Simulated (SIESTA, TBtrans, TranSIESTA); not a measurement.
# Transport through Ge chain with one H atom in line, part 2 of 4

Wanted: T(E) and the current-voltage curve of Ge chain with one H atom in line. The current runs along the third cell vector; the first and last atoms are layers of the leads.

SIESTA 5.4.2, TranSIESTA 5.4.2 and TBtrans 5.4.2; PBEsol, numerical atomic orbitals (DZP), PseudoDojo norm-conserving files converted to PSML; Green functions with half-infinite leads (the session's first sound run).

So far. Step 2 (The electrode): SIESTA lists orbital radii in bohr. The longest on the lead's atoms, 6.96 bohr, is 3.68 Å, so two such orbitals overlap up to 7.36 Å; the nearest atoms of layers two apart are 11.75 Å apart. The projectors of the pseudopotentials let the Hamiltonian reach a little farther than the overlap. Step 3 (The junction at zero bias): The open region is not held to a fixed charge; it ends 0.0073 electron over neutrality, which is small.

### Step 4. T(E) at 0 V

This step: PBEsol, numerical atomic orbitals (DZP), PseudoDojo norm-conserving files converted to PSML; open system by non-equilibrium Green functions (TBtrans 5.4.2).

With the Hamiltonian fixed, the transmission follows on an energy grid along the real axis; no further self-consistency is needed.

The input, TBT.fdf:

```
TS.Voltage 0 eV
%block TBT.k
  1 0 0 0.0
  0 1 0 0.0
  0 0 1 0.0
%endblock TBT.k
%block TBT.Contour.line
  from -2.0125 eV to 2.0125 eV
  delta 0.025 eV
  method mid-rule
%endblock TBT.Contour.line
TBT.T.Bulk true
TBT.DOS.Gf true
TBT.T.Eig 3
TBT.Elecs.Eta 0.0001 eV
TBT.DOS.A true
TBT.Current.Orb true
%include DEV.fdf
```

On the command line:

```bash
$ OMP_NUM_THREADS=1 mpirun -n 2 tbtrans TBT.fdf > main.tbt0.out
```

What it wrote:

```text
[set-up: chosen lines alone; mixer, timer, moment and ruler lines and repeats of a warning are left out throughout]
                           *  WELCOME TO TBtrans  *
reinit: Reading from file TBT.fdf
reinit: System Label: DEV
tbt: Number of transport k-points = 1
tbt: Electronic temperature (reference)             =  300.0000 K
tbt: No applied bias
tbt:           >> Electrodes <<
tbt: >> Left
tbt:   Chemical shift                               =    0.000000 eV
tbt:   Electronic temperature                       =  300.000000 K
tbt:   Electrode self-energy imaginary Eta          =  0.1000E-03 eV
tbt: >> Right
tbt:   Chemical shift                               =    0.000000 eV
tbt:   Electronic temperature                       =  300.000000 K
tbt:   Electrode self-energy imaginary Eta          =  0.1000E-03 eV
ts:              >> TBtrans contour <<
 Left principal cell is perfect!
 Right principal cell is perfect!
Region (5): [A]-device
  [ 5 -- 9 ]
  [ 1 -- 4 ]
  [ 5 -- 8 ]
  [ 10 -- 13 ]
  [ 6 -- 9 ]
Region (2): [TRI] device region
tbt: [memory] sum of electrode and sparse: 1.138 MB
tbt: Estimated file size of DEV.TBT.nc: 3.411 MB
[...]
Currents (ensure entire Fermi function window):
Left -> Right, V [V] / I [A]:  0.00000     V /  0.00000     A
Left -> Right, V [V] / P [W]:  0.00000     V /  0.00000     W
```

The job ended after 4.4 s (2 MPI ranks of Arm Neoverse V1, shared host; peak memory 0.18 GiB).

Numbers from this step:

```
transmission at the Fermi level : 2.830
open channels of the lead       : 2.999
conductance                     : 2.830 G₀
thermopower                     : 0.2770 μV/K
```

One spin. Transmission against energy, zero at the Fermi level:

| energy (eV) | transmission |
| --- | --- |
| -2.000 | 1.000 |
| -1.900 | 0.999 |
| -1.800 | 0.999 |
| -1.700 | 0.998 |
| -1.600 | 0.998 |
| -1.500 | 0.997 |
| -1.400 | 0.996 |
| -1.300 | 0.996 |
| -1.200 | 0.995 |
| -1.100 | 1.87 |
| -1.000 | 2.46 |
| -0.900 | 2.67 |
| -0.800 | 2.77 |
| -0.700 | 2.82 |
| -0.600 | 2.84 |
| -0.500 | 2.85 |
| -0.400 | 2.86 |
| -0.300 | 2.85 |
| -0.200 | 2.85 |
| -0.100 | 2.84 |
| 0.000 | 2.83 |
| 0.100 | 2.82 |
| 0.200 | 2.81 |
| 0.300 | 2.79 |
| 0.400 | 2.78 |
| 0.500 | 2.77 |
| 0.600 | 2.75 |
| 0.700 | 2.74 |
| 0.800 | 2.72 |
| 0.900 | 2.71 |
| 1.000 | 2.70 |
| 1.100 | 2.69 |
| 1.200 | 2.67 |
| 1.300 | 2.66 |
| 1.400 | 2.65 |
| 1.500 | 2.64 |
| 1.600 | 2.63 |
| 1.700 | 2.62 |
| 1.800 | 2.61 |
| 1.900 | 2.60 |
| 2.000 | 2.59 |

Mulliken DOS an atom, one spin over height of the atomic layer and energy from the Fermi level.

Ten even steps from '_' (0.02 states/eV) to '@' (1.17 states/eV), each cell a mean:
```
::::__::::
::::__::::
::::__::::
::::__::::
..::__::..
..--__--..
..--__--..
..--__--..
::--__--::
::--__--::
::==__==::
::==__==::
--==__==--
==++__++==
++**__**++
**##__##**
@@@@__@@@@
::::__::::
__________
__________
__________
__________
```
Columns: height of the atomic layer (Å) from 10.6 to 18.1 (not evenly spaced); rows upwards: energy from the Fermi level (eV) from -2 to 2.

One spin. The open channels of the lead by energy, zero at the Fermi level:

| energy (eV) | open channels of the lead |
| --- | --- |
| -2.000 | 1.000 |
| -1.800 | 1.000 |
| -1.600 | 1.000 |
| -1.400 | 1.000 |
| -1.200 | 1.000 |
| -1.000 | 3.00 |
| -0.800 | 3.00 |
| -0.600 | 3.00 |
| -0.400 | 3.00 |
| -0.200 | 3.00 |
| 0.000 | 3.00 |
| 0.200 | 3.00 |
| 0.400 | 3.00 |
| 0.600 | 3.00 |
| 0.800 | 3.00 |
| 1.000 | 3.00 |
| 1.200 | 3.00 |
| 1.400 | 3.00 |
| 1.600 | 3.00 |
| 1.800 | 3.00 |
| 2.000 | 3.00 |

One spin; device region. Table of density of states, device by energy, zero at the Fermi level; read off at these points:

energy (eV), density of states, device (states/eV) and a bar:
```
    -2.00       0.28 
    -1.80       0.28 
    -1.60       0.27 
    -1.40       0.27 
    -1.20       0.27 
    -1.08       5.19 ##############################
    -1.00       4.67 ###########################
    -0.80       3.35 ###################
    -0.60       2.64 ##############
    -0.40       2.22 ############
    -0.20       1.93 ##########
     0.00       1.73 #########
     0.20       1.57 ########
     0.40       1.46 #######
     0.60       1.37 #######
     0.80       1.31 ######
     1.00       1.27 ######
     1.20       1.25 ######
     1.40       1.24 ######
     1.60       1.24 ######
     1.80       1.26 ######
     2.00       1.28 ######
```

The eigenchannel transmission by energy, zero at the Fermi level:

| energy (eV) | channel 1 | channel 2 = channel 3 |
| --- | --- | --- |
| -2.000 | 1.000 | 3.0e-11 |
| -1.900 | 0.999 | 2.9e-11 |
| -1.800 | 0.999 | 2.7e-11 |
| -1.700 | 0.998 | 2.5e-11 |
| -1.600 | 0.998 | 2.2e-11 |
| -1.500 | 0.997 | 1.9e-11 |
| -1.400 | 0.996 | 6.1e-11 |
| -1.300 | 0.996 | 6.1e-10 |
| -1.200 | 0.995 | 2.2e-8 |
| -1.100 | 0.995 | 0.436 |
| -1.000 | 0.995 | 0.734 |
| -0.900 | 0.994 | 0.840 |
| -0.800 | 0.994 | 0.887 |
| -0.700 | 0.994 | 0.911 |
| -0.600 | 0.993 | 0.923 |
| -0.500 | 0.993 | 0.929 |
| -0.400 | 0.993 | 0.931 |
| -0.300 | 0.993 | 0.930 |
| -0.200 | 0.992 | 0.928 |
| -0.100 | 0.992 | 0.924 |
| 0.000 | 0.992 | 0.919 |
| 0.100 | 0.992 | 0.913 |
| 0.200 | 0.992 | 0.907 |
| 0.300 | 0.992 | 0.901 |
| 0.400 | 0.992 | 0.894 |
| 0.500 | 0.992 | 0.887 |
| 0.600 | 0.992 | 0.880 |
| 0.700 | 0.992 | 0.873 |
| 0.800 | 0.992 | 0.867 |
| 0.900 | 0.991 | 0.860 |
| 1.000 | 0.991 | 0.854 |
| 1.100 | 0.991 | 0.848 |
| 1.200 | 0.991 | 0.842 |
| 1.300 | 0.991 | 0.836 |
| 1.400 | 0.991 | 0.831 |
| 1.500 | 0.991 | 0.825 |
| 1.600 | 0.991 | 0.820 |
| 1.700 | 0.991 | 0.815 |
| 1.800 | 0.991 | 0.811 |
| 1.900 | 0.991 | 0.806 |
| 2.000 | 0.991 | 0.801 |

The conductance is 2.83 G0. The largest eigenchannels at the Fermi level pass 0.99, 0.92 and 0.92. By hand: With G0 = 2e²/h = 77.48 µS, G = 2.83 × 77.48 µS = 219 µS, a resistance of 4.56 kΩ. The shot noise follows from the channels: F = ΣT(1 − T)/ΣT = 0.157 / 2.83 = 0.055.

### Step 5. The open system under bias, bias -0.3 V

This step: PBEsol, numerical atomic orbitals (DZP), PseudoDojo norm-conserving files converted to PSML; open system by non-equilibrium Green functions (TranSIESTA 5.4.2).

The lower lead's level is set to -0.15 eV and the upper one's to +0.15 eV. The run starts from the density of the voltage before, since a large jump in bias often fails to converge.

The input, DEV.fdf:

```
SystemLabel DEV
NumberOfAtoms 13
NumberOfSpecies 2
%block ChemicalSpeciesLabel
  1 32 Ge
  2 1 H
%endblock ChemicalSpeciesLabel
LatticeConstant 1.0 Ang
%block LatticeVectors
  9.000000 0.000000 0.000000
  0.000000 9.000000 0.000000
  0.000000 0.000000 28.685800
%endblock LatticeVectors
AtomicCoordinatesFormat Ang
%block AtomicCoordinatesAndAtomicSpecies
  4.500000 4.500000 1.175000 1
  4.500000 4.500000 3.525000 1
  4.500000 4.500000 5.875000 1
  4.500000 4.500000 8.225000 1
  4.500000 4.500000 10.575000 1
  4.500000 4.500000 12.925000 1
  4.500000 4.500000 14.342900 2
  4.500000 4.500000 15.760800 1
  4.500000 4.500000 18.110800 1
  4.500000 4.500000 20.460800 1
  4.500000 4.500000 22.810800 1
  4.500000 4.500000 25.160800 1
  4.500000 4.500000 27.510800 1
%endblock AtomicCoordinatesAndAtomicSpecies
XC.Functional GGA
XC.Authors PBEsol
PAO.BasisSize DZP
PAO.EnergyShift 0.01 Ry
PAO.SplitNorm 0.15
Mesh.Cutoff 250 Ry
ElectronicTemperature 300 K
Spin non-polarized
MaxSCFIterations 120
SCF.MustConverge true
SCF.DM.Tolerance 0.002
SCF.H.Tolerance 0.03 eV
TS.SCF.DM.Tolerance 0.0001
TS.SCF.H.Tolerance 3.675e-04 Ry
SCF.Mixer.Method Pulay
SCF.Mixer.Weight 0.1
SCF.Mixer.History 4
WriteMullikenPop 1
%block kgrid.MonkhorstPack
  1 0 0 0.0
  0 1 0 0.0
  0 0 6 0.0
%endblock kgrid.MonkhorstPack
%block TS.Elecs
  Left
  Right
%endblock TS.Elecs
%block TS.Elec.Left
  HS ELEC.TSHS
  chemical-potential Left
  semi-inf-direction -A3
  electrode-position 1
  bulk true
  Eta 0.0001 eV
  Out-of-core true
  tbt.Out-of-core false
%endblock TS.Elec.Left
%block TS.Elec.Right
  HS ELEC.TSHS
  chemical-potential Right
  semi-inf-direction +A3
  electrode-position end -1
  bulk true
  Eta 0.0001 eV
  Out-of-core true
  tbt.Out-of-core false
%endblock TS.Elec.Right
%block TS.ChemPots
  Left
  Right
%endblock TS.ChemPots
%block TS.ChemPot.Left
  mu V/2
  contour.eq
    begin
      C-Left
      T-Left
    end
%endblock TS.ChemPot.Left
%block TS.Contour.C-Left
  part circle
  from -50.0 eV + V/2 to -10 kT + V/2
  points 25
  method g-legendre
%endblock TS.Contour.C-Left
%block TS.Contour.T-Left
  part tail
  from prev to inf
  points 10
  method g-fermi
%endblock TS.Contour.T-Left
%block TS.ChemPot.Right
  mu -V/2
  contour.eq
    begin
      C-Right
      T-Right
    end
%endblock TS.ChemPot.Right
%block TS.Contour.C-Right
  part circle
  from -50.0 eV - V/2 to -10 kT - V/2
  points 25
  method g-legendre
%endblock TS.Contour.C-Right
%block TS.Contour.T-Right
  part tail
  from prev to inf
  points 10
  method g-fermi
%endblock TS.Contour.T-Right
TS.Elecs.Neglect.Principal true
TS.Contours.Eq.Pole 2.5 eV
%block TS.Contours.nEq
  neq
%endblock TS.Contours.nEq
%block TS.Contour.nEq.neq
  part line
  from -|V|/2 - 5 kT to |V|/2 + 5 kT
  delta 0.02 eV
  method mid-rule
%endblock TS.Contour.nEq.neq
SaveElectrostaticPotential true
DM.UseSaveDM true
SolutionMethod transiesta
TS.Voltage -0.3 eV
TS.SCF.dQ.Converge false
TS.Contours.nEq.Eta 0.005 eV
```

On the command line:

```bash
$ OMP_NUM_THREADS=1 mpirun -n 2 siesta DEV.fdf > main.scf-0.3.out
```

What it wrote:

```text
[set-up: chosen lines alone; mixer, timer, moment and ruler lines and repeats of a warning are left out throughout]
                           *  WELCOME TO SIESTA  *
reinit: Reading from file DEV.fdf
reinit: System Label: DEV
Semicore shell(s) with 10 electrons included in the valence for Ge
# WARNING: This information might be incomplete!
siesta: System type = chain
initatomlists: Number of atoms, orbitals, and projectors:     13   221   221
redata: Spin configuration                          = none
redata: Mesh Cutoff                                 =   250.0000 Ry
redata: Max. number of SCF Iter                     =      120
Total number of electrons:   169.000000
siesta: k-grid: Number of k-points = 4
ts: Voltage                                         =   -0.3000 Volts
ts: Electronic temperature                          =  300.000000 K
ts: Solution method                                 =    BTD
ts:           >> Electrodes <<
ts: >> Left
ts:   Semi-infinite direction for electrode         = negative wrt. E3
ts:   Chemical shift                                =   -0.150000 eV
ts:   Electronic temperature                        =  300.000000 K
ts:   Bulk H, S in electrode region                 =    T
ts: >> Right
ts:   Semi-infinite direction for electrode         = positive wrt. E3
ts:   Chemical shift                                =    0.150000 eV
ts:   Electronic temperature                        =  300.000000 K
ts:   Bulk H, S in electrode region                 =    T
ts:            >> Residual contour <<
ts:    Number of poles                              =   16
ts:    Number of poles                              =   16
ts:          >> Equilibrium contour <<
ts:         >> non-Equilibrium contour <<
 Left principal cell is perfect!
 Right principal cell is perfect!
Attempting to read DM, EDM from TSDE file... Succeeded...
                     *  WELCOME TO TRANSIESTA  *
InitMesh: MESH = 90 x 90 x 288 = 2332800
InitMesh: Mesh cutoff (required, used) =   250.000   276.377 Ry
[...]
transiesta: Charge distribution, target =    169.00000
Total charge                  [Q]  :    169.00722
Device                        [D]  :     56.05793
Left                          [E1] :    55.00900
Left                 / device [C1] :     0.96407
Right                         [E2] :    55.00899
Right                / device [C2] :     0.96407
Other                         [O]  :      1.00317
Excess charge                [dQ]  :  7.22280E-03
ts-q:         D        E1        C1        E2        C2         dQ
ts-q:    56.042    55.009     0.858    55.009     1.024 -0.559E-01
[...]
iscf     Eharris(eV)        E_KS(eV)     FreeEng(eV)     dDmax    Ef(eV) dHmax(eV)
ts-scf:    1   -33425.076728   -33426.127505   -33426.127505  0.123245 -4.587940  2.309950
ts-q:    56.170    55.009     1.096    55.009     0.874  0.161E+00
ts-scf:    2   -33427.255320   -33427.468909   -33427.468909  0.230908 -4.587940  3.636918
ts-q:    56.042    55.009     0.970    55.009     0.957 -0.106E-01
ts-scf:    3   -33425.542048   -33426.821730   -33426.821730  0.123666 -4.587940  0.357984
ts-q:    56.074    55.009     0.971    55.009     0.961  0.278E-01
ts-scf:    4   -33427.313997   -33427.069203   -33427.069203  0.004132 -4.587940  0.239862
ts-q:    56.053    55.009     0.966    55.009     0.950 -0.960E-02
ts-scf:    5   -33426.391577   -33426.733542   -33426.733542  0.013851 -4.587940  0.149312
ts-q:    56.062    55.009     0.974    55.009     0.953  0.922E-02
ts-scf:    6   -33427.107513   -33426.920130   -33426.920130  0.007330 -4.587940  0.052553
ts-q:    56.061    55.009     0.975    55.009     0.950  0.603E-02
ts-scf:    7   -33426.844634   -33426.882503   -33426.882503  0.003536 -4.587940  0.014417
ts-q:    56.061    55.009     0.974    55.009     0.951  0.678E-02
ts-scf:    8   -33426.898926   -33426.890782   -33426.890782  0.001042 -4.587940  0.018937
ts-q:    56.060    55.009     0.975    55.009     0.950  0.589E-02
ts-scf:    9   -33426.878275   -33426.884507   -33426.884507  0.000939 -4.587940  0.005374
ts-q:    56.060    55.009     0.975    55.009     0.950  0.597E-02
ts-scf:   10   -33426.884034   -33426.884272   -33426.884272  0.000166 -4.587940  0.005766
ts-q:    56.060    55.009     0.975    55.009     0.949  0.578E-02
ts-scf:   11   -33426.881645   -33426.882971   -33426.882971  0.000252 -4.587940  0.004237
ts-q:    56.061    55.009     0.975    55.009     0.949  0.616E-02
ts-scf:   12   -33426.888476   -33426.885713   -33426.885713  0.000144 -4.587940  0.004519
ts-q:    56.061    55.009     0.975    55.009     0.949  0.591E-02
ts-scf:   13   -33426.879810   -33426.882790   -33426.882790  0.000437 -4.587940  0.002993
ts-q:    56.061    55.009     0.975    55.009     0.949  0.597E-02
ts-scf:   14   -33426.884313   -33426.883539   -33426.883539  0.000196 -4.587940  0.001621
ts-q:    56.061    55.009     0.975    55.009     0.949  0.599E-02
ts-scf:   15   -33426.882679   -33426.883114   -33426.883114  0.000095 -4.587940  0.000498
SCF Convergence by DM+H criterion
max |DM_out - DM_in|         :     0.0000950471
max |H_out - H_in|      (eV) :     0.0004975248
     Q(TS) - Q(dev)          :     0.0059887220
SCF cycle converged after 15 iterations
[...]
siesta: E_KS(eV) =           -29102.9158
[...]
Max    4.814102    constrained
[...]
Max    4.814102    constrained
[...]
transiesta: Charge distribution, target =    169.00000
Total charge                  [Q]  :    169.00599
Device                        [D]  :     56.06059
Left                          [E1] :    55.00900
Left                 / device [C1] :     0.97487
Right                         [E2] :    55.00899
Right                / device [C2] :     0.94937
Other                         [O]  :      1.00317
Excess charge                [dQ]  :  5.98872E-03
[...]
siesta: Final energy (eV):
siesta:  Band Struct. =   -3864.321759
siesta:       Kinetic =   21985.507957
siesta:       Hartree =   21966.563705
siesta:         Edftu =       0.000000
siesta:       Eso     =       0.000000
siesta:    Ext. field =       0.000000
siesta:         Exch. =   -6650.714058
siesta:         Corr. =    -398.802696
siesta:     Bulk bias =       0.000000
siesta:   Exch.-corr. =   -7049.516754
siesta:  Ion-electron =  -65057.514471
siesta:       Ion-ion =    -947.956241
siesta:       Ekinion =       0.000000
siesta: D3 dispersion =       0.000000
siesta:         Total =  -29102.915804
ts:         E-dN  =      -0.057415
ts:     Band Stru =   -1311.935860
ts:       Kinetic =    7341.300670
ts:      Ion-elec =  -54737.274493
ts:         Total =  -33426.883114
siesta:         Fermi =      -4.587940
siesta: Atomic forces (eV/Ang):
siesta:      1   -0.000000   -0.000000    0.051045
siesta:      2    0.000000   -0.000000    0.115915
siesta:      3   -0.000000   -0.000000   -0.036764
siesta:      4   -0.000000   -0.000000   -0.481298
siesta:      5    0.000000   -0.000000    0.476824
siesta:      6   -0.000000   -0.000000   -4.738090
siesta:      7    0.000000    0.000000    0.006283
siesta:      8    0.000000    0.000000    4.814102
siesta:      9   -0.000000   -0.000000   -0.228064
siesta:     10    0.000000    0.000000   -0.128460
siesta:     11    0.000000    0.000000    0.067229
siesta:     12   -0.000000    0.000000   -0.131310
siesta:     13    0.000000    0.000000    0.250006
siesta: ----------------------------------------
siesta:    Tot   -0.000000    0.000000    0.037416
[...]
WARNING: BASIS_ENTHALPY and BASIS_HARRIS_ENTHALPY files are deprecated. They will be removed in future releases.
[...]
Mulliken Atomic Populations:
Atom #   charge [q] valence [e]  Species
     1    -0.001202   14.001202  Ge
     2     0.002258   13.997742  Ge
     3    -0.006463   14.006463  Ge
     4     0.007393   13.992607  Ge
     5     0.010738   13.989262  Ge
     6     0.168620   13.831380  Ge
     7    -0.360051    1.360051  H
     8     0.148046   13.851954  Ge
     9     0.009934   13.990066  Ge
    10     0.020115   13.979885  Ge
    11    -0.006435   14.006435  Ge
    12     0.002259   13.997741  Ge
    13    -0.001202   14.001202  Ge
--------------------
 Total    -0.005989
[...]
dhscf: Vacuum level (max, mean) =    0.164256   -0.019184 eV
[...]
Job completed
Job completed
```

It took 28 s on 2 MPI ranks; peak memory 0.69 GiB.

Numbers from this step:

- excess charge of the open region: 0.00599 e

Electrostatic, mean over the points within 1.5 Å of the atoms' projections. The potential energy less that at 0 V, bias -0.3 V by z:

z (Å), potential energy less that at 0 V, bias -0.3 V (eV) and a bar from the least value:
```
        0     -0.150 #
        1     -0.144 #
        2     -0.139 ##
        3     -0.134 ##
        4     -0.129 ##
        5     -0.126 ###
        6     -0.126 ###
        7     -0.132 ##
        8     -0.156 
        9     -0.155 
       10     -0.045 ##########
       11     -0.011 ##############
       12     -0.033 ############
       13     -0.044 ##########
       14     -0.021 #############
       15      0.014 ################
       16      0.036 ##################
       17      0.020 ################
       18     -0.003 ##############
       19      0.069 #####################
       20      0.165 ##############################
       21      0.143 ############################
       22      0.126 ##########################
       23      0.123 ##########################
       24      0.126 ##########################
       25      0.130 ###########################
       26      0.136 ###########################
       27      0.141 ############################
       28      0.147 ############################
```

The open region is not held to a fixed charge; it ends 0.0060 electron over neutrality, which is small. Over a third of the bias falls in the electrode layers or within 2 Å of them; a longer scattering region was not tried.

[end of part 2 of 4]

[Logs are printed without paths, hosts, clocks, repeated set-up lines and the standing remarks that a program may print on its own settings, such as how far it seeks lower states.]

[Hosts, paths, dates, database ids (printed as entryN), source tags and the programs' standing remarks are cut or masked in the printed files.]

[The hand estimate by Mott's formula is printed only where it lies within 25 % of the full integral.]
